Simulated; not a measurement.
# NaF (model cell, started as zinc blende): phonon inputs changed, part 2 of 2

Wanted: the effect of changed and faulty phonon settings on NaF (model cell, started as zinc blende).

DFT PBEsol, scalar-relativistic, plane waves, PAW; PAW set soft_1.

So far, highest frequency on the path or at a solved wavevector (cm⁻¹): step 3 (response at finite wavevector) 396.

The structure was built from a prototype and need not be the compound's stable phase.

## Step 5: Test: listed wavevectors

The change under test: listed wavevectors. Wavevectors can be solved one by one, with no interpolation. Against the base run the input also has no typed dielectric and Born tensors.

This step: DFT PBEsol, scalar-relativistic, plane waves, PAW; PAW set soft_1.

Contents of input.yaml:

```yaml
crystal:
  lattice:
    - [0.0, 2.545237143, 2.545237143]
    - [2.545237143, 0.0, 2.545237143]
    - [2.545237143, 2.545237143, 0.0]
  atoms:
    - { symbol: Na, position: [0.0, 0.0, 0.0] }
    - { symbol: F, position: [0.25, 0.25, 0.25] }
kpoints:
  mp_grid: { grid: [8, 8, 8] }
hamiltonian:
  xc: pbesol
  pseudopotentials: { kind: paw, paw: { folder: soft_1 }, xc_functional: pbe }
scf:
  occupations: { method: fixed }
output:
  eigenvalues: true
phonons:
  method: dfpt
  qpoints: [[0.5, 0, 0], [0.5, 0.5, 0], [0.25, 0, 0]]
```

Run with:

```bash
$ dft run input.yaml --threads 4 --pin off --max-ram 10240MiB --backend cpu --events-out ev --progress --plain --runs-dir out
```

Numbers of over 12 decimals in the logs are rounded to 6 here.

Output:

```text
[...]
Crystal: 2 atoms, lattice volume = 32.977 Å³
Basis set: ecut = 420 eV, 645 PW (Γ), exchange–correlation on 50×50×50 points (8 copies of the dense FFT grid, shifted against one another)
Bands: 12, of which v1, the nominal top of the filled ones, is band 8 counted from 1 (7 counted from 0)
Symmetry: 24 space group operations
k-points: 29 of 512 (time reversal used)
[...]
SCF iter   1: F=—  HF=-2281.390583 eV  |F-HF|=—  |Δ(HF+E_count)|=         —  Δρ=1.82e-1  dr2=7.82e0  ethr=3.10e-3  ⟨swp⟩=4.9  Hψ=1947  notcnv=0  defer=53
[...]
SCF iter  10: F=-2278.717094 eV  HF=-2278.717094 eV  |F-HF|=9.09e-13  |Δ(HF+E_count)|=  4.91e-11  Δρ=3.77e-8  dr2=2.19e-13  ethr=1.00e-12  ⟨swp⟩=7.1  Hψ=2332  notcnv=0
SCF 1 converged in 10 iterations: F = -2278.717094 eV  dr2 = 2.19e-13
[...]
SCF converged after 10 iterations
Free energy (F): -2278.717094 eV
[...]
Internal energy: -2278.717094 eV  (E = F + TS)
E sigma→0 (E₀):  -2278.717094 eV
Fermi energy:    -1.237912 eV
[...]
--- Band table (eV; the first three rows and the last of 29) ---
  k-point 0: bands = [... 4 lower, -19.8328, -1.2379, -1.2379, -1.2379, 4.2941, 17.8667, 17.8667, 17.8667]
  k-point 1: bands = [... 4 lower, -19.6459, -1.3968, -1.2434, -1.2434, 4.7113, 16.0205, 17.4755, 17.4755]
  k-point 2: bands = [... 4 lower, -19.4292, -1.7181, -1.2567, -1.2567, 5.7857, 13.4664, 16.6389, 16.6389]
  k-point 28: bands = [... 4 lower, -19.1045, -1.7139, -1.6916, -1.4327, 9.2542, 10.7307, 13.2079, 13.5232]
[...]
ASR residual: 5.213e-4 → 0.000e0 eV/Å²; symmetrization residual: 1.533e-6 eV/Å²
  ASR residual per site (eV/Å²): 5.21e-4 2.81e-4
  Γ frequencies (cm⁻¹): 0.00 0.00 0.00 278.53 278.53 278.53
  non-analytic LO–TO correction: not included (Born effective charges unavailable; polar crystals: no LO–TO splitting at Γ)
--- Phonons (arbitrary-q DFPT): 3 explicit q-points ---
  q = [0.5, 0, 0] (2 solved perturbations on 150 of 512 k-point pairs; hermiticity 5.22e-7, symmetrization 5.11e-13): 62.99 62.99 271.27 279.78 279.78 288.13
  q = [0.5, 0.5, 0] (4 solved perturbations in 308 linear systems a pass and spin channel, the states on 95 of 512 k-point pairs; hermiticity 1.12e-6, symmetrization 3.86e-13): 119.97 119.97 262.20 276.53 281.74 281.74
[...]
```

It took 11 s on 4 threads of Intel Xeon Platinum 8488C (Sapphire Rapids), shared host; peak memory 0.7 GiB; 39 s of CPU time.

Frequencies (cm⁻¹) solved at each listed wavevector; negative means imaginary. Points related by symmetry give equal rows. Frequencies by wavevector, by row:

```csv
q in reciprocal lattice units,mode 1,mode 2,mode 3,mode 4,mode 5,mode 6
0.5 0 0,63,63,271.3,279.8,279.8,288.1
0.5 0.5 0,120,120,262.2,276.5,281.7,281.7
0.25 0 0,44.4,44.4,150.8,279.2,279.2,366.1
```

Without the LO-TO term. Patterns of degenerate modes are one choice out of their space. The modes at Γ (shares of kinetic energy by element, %):

```csv
mode,frequency (cm⁻¹),symmetry,Na %,F %
1,0.0,acoustic,55,45
2,0.0,acoustic,55,45
3,0.0,acoustic,55,45
4,278.5,T2,45,55
5,278.5,T2,45,55
6,278.5,T2,45,55
```

Solved one by one, the lowest modes are 63.0 cm⁻¹ at q = (0.5, 0, 0), 120.0 cm⁻¹ at q = (0.5, 0.5, 0) and 44.4 cm⁻¹ at q = (0.25, 0, 0).

## Step 6: Test: shifted k mesh

The change under test: shifted k mesh. A shifted mesh samples other points and can lower the symmetry. Against the base run the input also has a 2×2×2 q mesh and its own field response in place of the typed tensors.

input.yaml, the sections that differ from step 5:

```yaml
kpoints:
  mp_grid: { grid: [8, 8, 8], shift: [0.5, 0.5, 0.5] }
phonons:
  method: dfpt
  dielectric: true
  rigid_motions: translations
  qmesh: [2, 2, 2]
  temperatures: { t_max: 1000, t_step: 50 }
  qpath:
    path:
      - [[0.0, 0.0, 0.0], [-0.5, -0.5, 0.0], [-0.375, -0.375, 0.25]]
      - [[-0.375, 0.0, 0.375], [0.0, 0.0, 0.0], [0.0, 0.0, 0.5], [-0.5, -0.25, 0.25], [-0.5, -0.5, 0.0]]
    npoints: 10
# crystal, hamiltonian, scf, output: as in step 5
```

Output:

```text
Warning: crystal.symmetry: narrowed to the stabiliser of the k-point mesh — unitary ops 24 → 6; excluded 18 operations that carry a point of the 8×8×8 mesh (shift [0.5, 0.5, 0.5]) off the mesh (the run samples exactly the mesh kpoints.mp_grid names, as under crystal.symmetry.detect: false, and its converged state has the mesh's symmetry, not the crystal's; ε∞, the Born charges and the force constants of a linear response (`dielectric:` by the response, `phonons.method: dfpt`) are averaged over those of the crystal's operations that the state keeps within a tolerance, where `mesh_tensors`, `unaveraged_element` or `gamma_mean_max_change_ev_ang2` stands beside them; [rest of the remark cut]
[...]
Crystal: 2 atoms, lattice volume = 32.977 Å³
Basis set: ecut = 420 eV, 645 PW (Γ), exchange–correlation on 50×50×50 points (8 copies of the dense FFT grid, shifted against one another)
Bands: 12, of which v1, the nominal top of the filled ones, is band 8 counted from 1 (7 counted from 0)
Symmetry: 6 space group operations
k-points: 144 of 512 (irreducible under 2 space group operations, time reversal used)
[...]
SCF iter   1: F=—  HF=-2281.390595 eV  |F-HF|=—  |Δ(HF+E_count)|=         —  Δρ=1.82e-1  dr2=7.82e0  ethr=3.10e-3  ⟨swp⟩=5.0  Hψ=9667  notcnv=0  defer=280
[...]
SCF iter  10: F=-2278.717100 eV  HF=-2278.717100 eV  |F-HF|=0.00e0  |Δ(HF+E_count)|=  5.68e-11  Δρ=3.91e-8  dr2=2.17e-13  ethr=1.00e-12  ⟨swp⟩=8.5  Hψ=10488  notcnv=0
SCF 1 converged in 10 iterations: F = -2278.717100 eV  dr2 = 2.17e-13
[...]
SCF converged after 10 iterations
Free energy (F): -2278.717100 eV
[...]
Internal energy: -2278.717100 eV  (E = F + TS)
E sigma→0 (E₀):  -2278.717100 eV
Fermi energy:    -1.239203 eV
[...]
--- Band table (eV; the first three rows and the last of 144) ---
  k-point 0: bands = [... 4 lower, -19.7617, -1.2808, -1.2392, -1.2392, 4.4022, 17.2282, 17.7712, 17.7712]
  k-point 1: bands = [... 4 lower, -19.5847, -1.4651, -1.2642, -1.2392, 4.9386, 15.5651, 16.6191, 17.5724]
  k-point 2: bands = [... 4 lower, -19.3870, -1.7702, -1.2874, -1.2514, 6.0771, 13.0756, 15.9192, 16.5849]
  k-point 143: bands = [... 4 lower, -19.2231, -2.0572, -1.2970, -1.2804, 8.5228, 9.6944, 15.4100, 15.7879]
[...]
ASR residual: 5.195e-4 → 0.000e0 eV/Å²; symmetrization residual: 1.797e-6 eV/Å²
  The mean over the crystal's operations that its state keeps, some of which do not keep the k mesh, moved the zone centre's force constants by up to 1.106e-5 eV/Å²
  ASR residual per site (eV/Å²): 5.20e-4 2.81e-4
  Γ frequencies (cm⁻¹): 0.00 0.00 0.00 278.53 278.53 278.53
  ε∞ (high-frequency dielectric tensor):
        1.712615    -0.000000     0.000000
       -0.000000     1.712615    -0.000000
        0.000000    -0.000000     1.712615
  ε⁰ (static dielectric tensor: ions relaxed, cell fixed):
        3.462888    -0.000000     0.000000
       -0.000000     3.462888    -0.000000
        0.000000    -0.000000     3.462888
  ε⁰ − ε∞ (ionic part):
        1.750273     0.000000     0.000000
        0.000000     1.750273     0.000000
        0.000000     0.000000     1.750273
[...]
Born effective charges Z* (e; rows j = field, columns β = displacement):
    site 0:
         0.97295    0.00000    0.00000
         0.00000    0.97295   -0.00000
         0.00000   -0.00000    0.97295
    site 1:
        -0.97295   -0.00000   -0.00000
        -0.00000   -0.97295    0.00000
        -0.00000    0.00000   -0.97295
  Z* charge neutrality: 4.447e-5 e pre-enforcement
  The run's tensors are means over 24 operations of the crystal, some of which do not keep the k mesh of the solve. As solved, Z* differ by up to 1.151e-7 e, and ε∞ is:
        1.712615    -0.000000    -0.000000
       -0.000000     1.712615    -0.000000
       -0.000000    -0.000000     1.712615
[...]
optical modes at Γ without the LO–TO term, one row a degenerate level:
      ω (cm⁻¹)  modes    IR ((D/Å)²/amu)
        278.53      3             6.2985
  optical modes at Γ + LO–TO along q̂ = [1.0000, 0.0000, 0.0000]:
      ω (cm⁻¹)  modes    IR ((D/Å)²/amu)
        278.53      2             4.1990
        396.07      1             2.0995
  optical modes at Γ + LO–TO along q̂ = [0.0000, 1.0000, 0.0000]:
      ω (cm⁻¹)  modes    IR ((D/Å)²/amu)
        278.53      2             4.1990
        396.07      1             2.0995
  optical modes at Γ + LO–TO along q̂ = [0.0000, 0.0000, 1.0000]:
      ω (cm⁻¹)  modes    IR ((D/Å)²/amu)
        278.53      2             4.1990
        396.07      1             2.0995
--- Phonons (arbitrary-q DFPT): 4 irreducible q on the 2×2×2 mesh ---
[...]
interpolated dispersion: 63 rows × 6 modes
[...]
```

Wall time 22 s (4 threads); peak memory 0.68 GiB.

Numbers from this step:

| Quantity | Value |
| --- | --- |
| gap on the k-mesh | 5.641 eV |
| sum-rule residual before enforcement | 5.20e-4 eV/Å² |
| miss of the charge sum rule | 4.45e-5 e |
| mean frequency | 214.2 cm⁻¹ |
| Debye temperature (second moment) | 432 K |
| lowest mode on the q mesh (acoustic modes at Γ apart) | 63.01 cm⁻¹ |
| zero-point energy per atom | 39.83 meV |
| heat capacity at 300 K | 22.57 J/(mol atoms K) |
| vibrational entropy at 300 K | 28.72 J/(mol atoms K) |

Frequencies (cm⁻¹) solved at each irreducible wavevector; negative means imaginary. Frequencies by wavevector, by row:

```csv
q in reciprocal lattice units,star,mode 1,mode 2,mode 3,mode 4,mode 5,mode 6
0 0 0,1,0,0,0,278.5,278.5,278.5
0 0 -0.5,3,63,63,271.3,279.8,279.8,288.1
0 -0.5 -0.5,3,120,120,262.2,276.5,281.7,281.7
-0.5 -0.5 -0.5,1,63,63,271.3,279.8,279.8,288.1
```

Without the LO-TO term. Patterns of degenerate modes are one choice out of their space. Modes at Γ, with each element's share of the kinetic energy:

```csv
mode,frequency (cm⁻¹),symmetry,Na %,F %
1,0.0,acoustic,55,45
2,0.0,acoustic,55,45
3,0.0,acoustic,55,45
4,278.5,T2,45,55
5,278.5,T2,45,55
6,278.5,T2,45,55
```

With shifted k mesh the modes at Γ move by less than 0.1 cm⁻¹.

## Step 7: Results

| Quantity | Value |
| --- | --- |
| highest optical mode at the zone centre (no LO-TO term), base | 279 cm⁻¹ |
| lowest optical zone-centre mode, base | 279 cm⁻¹ |
| highest optical mode at the zone centre (no LO-TO term), listed wavevectors | 279 cm⁻¹ |
| lowest optical zone-centre mode, listed wavevectors | 279 cm⁻¹ |
| highest optical mode at the zone centre (no LO-TO term), shifted k mesh | 279 cm⁻¹ |
| lowest optical zone-centre mode, shifted k mesh | 279 cm⁻¹ |

In words: With finite displacements in the unit cell alone the run was refused at the start: finite displacements without a supercell. Solved one by one, the lowest modes are 63.0 cm⁻¹ at q = (0.5, 0, 0), 120.0 cm⁻¹ at q = (0.5, 0.5, 0) and 44.4 cm⁻¹ at q = (0.25, 0, 0). With shifted k mesh the modes at Γ move by less than 0.1 cm⁻¹. The program warns that the interpolation holds no quadrupole term, so branches close to Γ can be off in this crystal. The PAW files were made for PBE and serve the other functionals too. The starting cell was built on a prototype and not taken from a measurement, so the phase need not exist. These are harmonic frequencies at zero temperature: anharmonic shifts, linewidths and thermal expansion are left out.

[Logs are printed without paths, hosts, clocks, repeated set-up lines and the standing remarks that a program may print on its own settings, such as how far it seeks lower states.]

[Hosts, paths, dates, database ids (printed as entryN), source tags and the programs' standing remarks are cut or masked in the printed files.]
